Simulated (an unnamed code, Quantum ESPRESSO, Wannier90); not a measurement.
# zigzag Al chain, bond 2.40 Å, width 1.2 Å: Wannier functions and conductance, part 2 of 5

Aim: a Wannier model and the conductance steps that follow from it, for this wire: zigzag Al chain, bond 2.40 Å, width 1.2 Å.

Quantum ESPRESSO 7.5 and Wannier90 3.1.0; plane-wave DFT, PBE, PseudoDojo norm-conserving pseudopotentials; cross-check by the unnamed code with PAW datasets.

So far. Step 2 (Self-consistent run): The run needed 12 iterations to bring the estimated error under 1e-07 Ry; the largest force on any atom, held or free, is 0.94 eV/Å.

## Step 4: Neighbour list from wannier90 -pp

Level of this step: maximally localised Wannier functions and ballistic conductance; plane-wave DFT, PBE, PseudoDojo norm-conserving pseudopotentials (Wannier90).

The .win file sets projections and windows: states in the frozen window are kept exactly, the outer window gives room to disentangle.

File wan.win:

```
num_wann = 8
num_bands = 17
num_iter = 200
num_print_cycles = 20
conv_tol = 1e-8
conv_window = 5
guiding_centres = true
dis_num_iter = 1500
dis_conv_tol = 1e-8
dis_win_min = -13.8934
dis_win_max = 6.1066
dis_froz_max = -1.3934
search_shells = 120
fermi_energy = -2.8934

transport = true
transport_mode = bulk
one_dim_axis = z
dist_cutoff = 16.53
dist_cutoff_mode = one_dim
tran_win_min = -4.0
tran_win_max = 2.0
tran_energy_step = 0.02

bands_plot = true
bands_num_points = 96
begin kpoint_path
G 0.0 0.0 0.0 Z 0.0 0.0 0.5
end kpoint_path

begin projections
Al:s;p
end projections

begin unit_cell_cart
ang
  9.0000000000 0.0000000000 0.0000000000
  0.0000000000 8.0000000000 0.0000000000
  0.0000000000 0.0000000000 4.1569219382
end unit_cell_cart

begin atoms_frac
  Al -0.0666666667 0.0000000000 0.0000000000
  Al 0.0666666667 0.0000000000 0.5000000000
end atoms_frac

mp_grid = 1 1 8
begin kpoints
  0.0 0.0 0.0000000000
  0.0 0.0 0.1250000000
  0.0 0.0 0.2500000000
  0.0 0.0 0.3750000000
  0.0 0.0 0.5000000000
  0.0 0.0 0.6250000000
  0.0 0.0 0.7500000000
  0.0 0.0 0.8750000000
end kpoints
```

Launch:

```console
$ OMP_NUM_THREADS=1 wannier90.x -pp wan > wan.pp.log
```

What it wrote:

```text
+---------------------------------------------------+
             |                                                   |
             |                   WANNIER90                       |
             |                                                   |
             +---------------------------------------------------+
             |                                                   |
             |        Welcome to the Maximally-Localized         |
             |        Generalized Wannier Functions code         |
             |                             |
             |                                                   |
             |                                                   |
             |  Wannier90 Developer Group:                       |
             |    Giovanni Pizzi    (EPFL)                       |
             |    Valerio Vitale    (Cambridge)                  |
             |    David Vanderbilt  (Rutgers University)         |
             |    Nicola Marzari    (EPFL)                       |
             |    Ivo Souza         (Universidad del Pais Vasco) |
             |    Arash A. Mostofi  (Imperial College London)    |
             |    Jonathan R. Yates (University of Oxford)       |
             |                                                   |
             |  For the full list of Wannier90 3.x authors,      |
             |  please check the code documentation and the      |
             |  README on the GitHub page of the code            |
             |                                                   |
             |                                                   |
             |  Please cite                                      |
             |                                                   |
             |  [ref] "Wannier90 as a community code:            |
             |        new features and applications",            |
             |        G. Pizzi et al., J. Phys. Cond. Matt. 32,  |
             |        165902 (2020).                             |
             |            |
             |                                                   |
             |  in any publications arising from the use of      |
             |  this code. For the method please cite            |
             |                                                   |
             |  [ref] "Maximally Localized Generalised Wannier   |
             |         Functions for Composite Energy Bands"     |
             |         N. Marzari and D. Vanderbilt              |
             |         Phys. Rev. B 56 12847 (1997)              |
             |                                                   |
             |  [ref] "Maximally Localized Wannier Functions     |
             |         for Entangled Energy Bands"               |
             |         I. Souza, N. Marzari and D. Vanderbilt    |
             |         Phys. Rev. B 65 035109 (2001)             |
             |                                                   |
             |                                                   |
             | Copyright (c) 1996-2020                           |
             |        The Wannier90 Developer Group and          |
             |        individual contributors                    |
             |                                                   |
             |      Release: 3.1.0        5th March    2020      |
             |                                                   |
             | This program is free software; you can            |
             | redistribute it and/or modify it under the terms  |
             | of the GNU General Public License as published by |
             | the Free Software Foundation; either version 2 of |
             | the License, or (at your option) any later version|
             |                                                   |
             | This program is distributed in the hope that it   |
             | will be useful, but WITHOUT ANY WARRANTY; without |
             | even the implied warranty of MERCHANTABILITY or   |
             | FITNESS FOR A PARTICULAR PURPOSE. See the GNU     |
             | General Public License for more details.          |
             |                                                   |
             | You should have received a copy of the GNU General|
             | Public License along with this program; if not,   |
             | write to the Free Software Foundation, Inc.,      |
             | 675 Mass Ave, Cambridge, MA 02139, USA.           |
             |                                                   |
             +---------------------------------------------------+
             +---------------------------------------------------+

 ******************************************************************************
 * -> Using CODATA 2006 constant values                                       *
 *    (                      *
 * -> Using Bohr value from CODATA                                            *
 ******************************************************************************

 Running in serial (with parallel executable)

                                    ------
                                    SYSTEM
                                    ------

                              Lattice Vectors (Ang)
                    a_1     9.000000   0.000000   0.000000
                    a_2     0.000000   8.000000   0.000000
                    a_3     0.000000   0.000000   4.156922

                   Unit Cell Volume:     299.29838  (Ang^3)

                        Reciprocal-Space Vectors (Ang^-1)
                    b_1     0.698132   0.000000   0.000000
                    b_2     0.000000   0.785398   0.000000
                    b_3     0.000000   0.000000   1.511499

 *----------------------------------------------------------------------------*
 |   Site       Fractional Coordinate          Cartesian Coordinate (Ang)     |
 +----------------------------------------------------------------------------+
 | Al   1  -0.06667   0.00000   0.00000   |   -0.60000   0.00000   0.00000    |
 | Al   2   0.06667   0.00000   0.50000   |    0.60000   0.00000   2.07846    |
 *----------------------------------------------------------------------------*
                                ------------
                                K-POINT GRID
                                ------------

             Grid size =  1 x  1 x  8      Total points =    8

 *---------------------------------- MAIN ------------------------------------*
 |  Number of Wannier Functions               :                 8             |
[...]
|  Use phases for initial projections        :                 F             |
 |  Iterations before starting guiding centres:                 0             |
 |  Iterations between using guiding centres  :                 1             |
 *----------------------------------------------------------------------------*
 *------------------------------- DISENTANGLE --------------------------------*
 |  Using band disentanglement                :                 T             |
 |  Total number of iterations                :              1500             |
 |  Mixing ratio                              :             0.500             |
 |  Convergence tolerence                     :         1.000E-08             |
 |  Convergence window                        :                 3             |
 *----------------------------------------------------------------------------*
 *-------------------------------- PLOTTING ----------------------------------*
 |  Plotting interpolated bandstructure       :                 T             |
 |   Number of K-path sections                :                 1             |
 |   Divisions along first K-path section     :                96             |
 |   Output format                            :           gnuplot             |
 |   Output mode                              :               s-k             |
 *----------------------------------------------------------------------------*
 |   K-space path sections:                                                   |
 |    From: G       0.000  0.000  0.000     To: Z       0.000  0.000  0.500   |
 *----------------------------------------------------------------------------*
 *------------------------------- TRANSPORT ----------------------------------*
 |  Transport mode                            :              bulk             |
 |   Hamiltonian from external files          :                 F             |
 |   System extended in                       :                 z             |
 |   Centre of the unit cell to which WF are translated (fract. coords):      |
 |                                       0.000000,    0.000000,    0.000000   |
 |  Fermi energy (eV)                         :            -2.893             |
 *----------------------------------------------------------------------------*

 *---------------------------------- K-MESH ----------------------------------*
 +----------------------------------------------------------------------------+
 |                    Distance to Nearest-Neighbour Shells                    |
 |                    ------------------------------------                    |
 |          Shell             Distance (Ang^-1)          Multiplicity         |
 |          -----             -----------------          ------------         |
 |             1                   0.188937                      2            |
 |             2                   0.377875                      2            |
 |             3                   0.566812                      2            |
 |             4                   0.698132                      2            |
 |             5                   0.723246                      4            |
 |             6                   0.755750                      2            |
 |             7                   0.785398                      2            |
 |             8                   0.793837                      4            |
 |             9                   0.807804                      4            |
 |            10                   0.871573                      4            |
 |            11                   0.899258                      4            |
 |            12                   0.944687                      2            |
 |            13                   0.968569                      4            |
 |            14                   1.028856                      4            |
 |            15                   1.050827                      4            |
 |            16                   1.067678                      8            |
[...]
|           113                   2.417907                      8            |
 |           114                   2.423413                      4            |
 |           115                   2.428122                      8            |
 |           116                   2.456187                      2            |
 |           117                   2.457059                      4            |
 |           118                   2.457446                      4            |
 |           119                   2.464698                      8            |
 |           120                   2.474431                      4            |
 +----------------------------------------------------------------------------+
 | The b-vectors are chosen automatically                                     |
 | SVD found small singular value, Rejecting this shell and trying the next   |
 | The following shells are used:   1,  4,  7                                 |
 +----------------------------------------------------------------------------+
 |                        Shell   # Nearest-Neighbours                        |
 |                        -----   --------------------                        |
 |                          1               2                                 |
 |                          4               2                                 |
 |                          7               2                                 |
 +----------------------------------------------------------------------------+
 | Completeness relation is fully satisfied [Eq. (B1), PRB 56, 12847 (1997)]  |
 +----------------------------------------------------------------------------+
 |                  b_k Vectors (Ang^-1) and Weights (Ang^2)                  |
 |                  ----------------------------------------                  |
 |            No.         b_k(x)      b_k(y)      b_k(z)        w_b           |
 |            ---        --------------------------------     --------        |
 |             1         0.000000    0.000000    0.188937    14.006640        |
 |             2         0.000000    0.000000   -0.188937    14.006640        |
 |             3         0.698132    0.000000    0.000000     1.025877        |
 |             4        -0.698132    0.000000    0.000000     1.025877        |
 |             5         0.000000    0.785398    0.000000     0.810569        |
 |             6         0.000000   -0.785398    0.000000     0.810569        |
 +----------------------------------------------------------------------------+
 |                           b_k Directions (Ang^-1)                          |
 |                           -----------------------                          |
 |            No.           x           y           z                         |
 |            ---        --------------------------------                     |
 |             1         0.000000    0.000000    0.188937                     |
 |             2         0.698132    0.000000    0.000000                     |
 |             3         0.000000    0.785398    0.000000                     |
 +----------------------------------------------------------------------------+

 *============================================================================*

 Starting a new Wannier90 calculation ...

 Exiting... wan.nnkp written.
```

## Step 5: Overlaps and projections

pw2wannier90.x computes the overlaps between neighbouring k-points and the projections.

File wan.p2w.in:

```
&inputpp
  prefix = 'nscf'
  outdir = './out'
  seedname = 'wan'
  write_mmn = .true.
  write_amn = .true.
  write_unk = .false.
/
```

Launch:

```console
$ OMP_NUM_THREADS=1 mpirun -n 2 pw2wannier90.x -in wan.p2w.in > wan.p2w.out
```

What it wrote:

```text
[banner, memory and clock lines left out]
Program PW2WANNIER v.7.5 starts

          URL

     Reading nscf_save data

     ./out/nscf.save/

     IMPORTANT: XC functional enforced from input :
     Exchange-correlation= PBE
                           (   1   4   3   4   0   0   0)
     Any further DFT definition will be discarded
     Please, verify this is what you really want

     Reading collected, re-writing distributed wavefunctions

      Spin CASE ( default = unpolarized )

  Wannier mode is: standalone

  -----------------
  *** Reading nnkp
  -----------------

  Checking info from wannier.nnkp file

  - Real lattice is ok
  - Reciprocal lattice is ok
  - K-points are ok
  - Number of wannier functions is ok (  8)
  - All guiding functions are given

  Projections:
   -0.066670    0.000000    0.000000  0  1  1    1.000000
   -0.066670    0.000000    0.000000  1  1  1    1.000000
   -0.066670    0.000000    0.000000  1  2  1    1.000000
   -0.066670    0.000000    0.000000  1  3  1    1.000000
    0.066670    0.000000    0.230940  0  1  1    1.000000
    0.066670    0.000000    0.230940  1  1  1    1.000000
    0.066670    0.000000    0.230940  1  2  1    1.000000
    0.066670    0.000000    0.230940  1  3  1    1.000000

  Reading data about k-point neighbours

  All neighbours are found

  Opening pp-files

  *** Compute  A projections

  Number of local k points =        8
       1       2       3       4       5       6       7       8
  AMN calculated

  ---------------
  *** Compute  M
  ---------------

  Number of local k points =        8
       1       2       3       4       5       6       7       8
  MMN calculated

  *** Orbital terms are not computed

  *** SHC terms are not computed

  ----------------
  *** Write bands
  ----------------

  *** Plot info is not printed

  *** Parity info is not printed

  ------------
  *** Stop pp
  ------------

     Internal routines:
```

(Part 2 of 5 ends here.)

[Logs are printed without paths, hosts, clocks, repeated set-up lines and the standing remarks that a program may print on its own settings, such as how far it seeks lower states.]

[Hosts, paths, dates, database ids (printed as entryN), source tags and the programs' standing remarks are cut or masked in the printed files.]

[Maps of the electrostatic potential energy from the unnamed code leave out the sawtooth potential of an applied field or a dipole correction, so their vacuum need not be flat; planar profiles and work functions include it.]
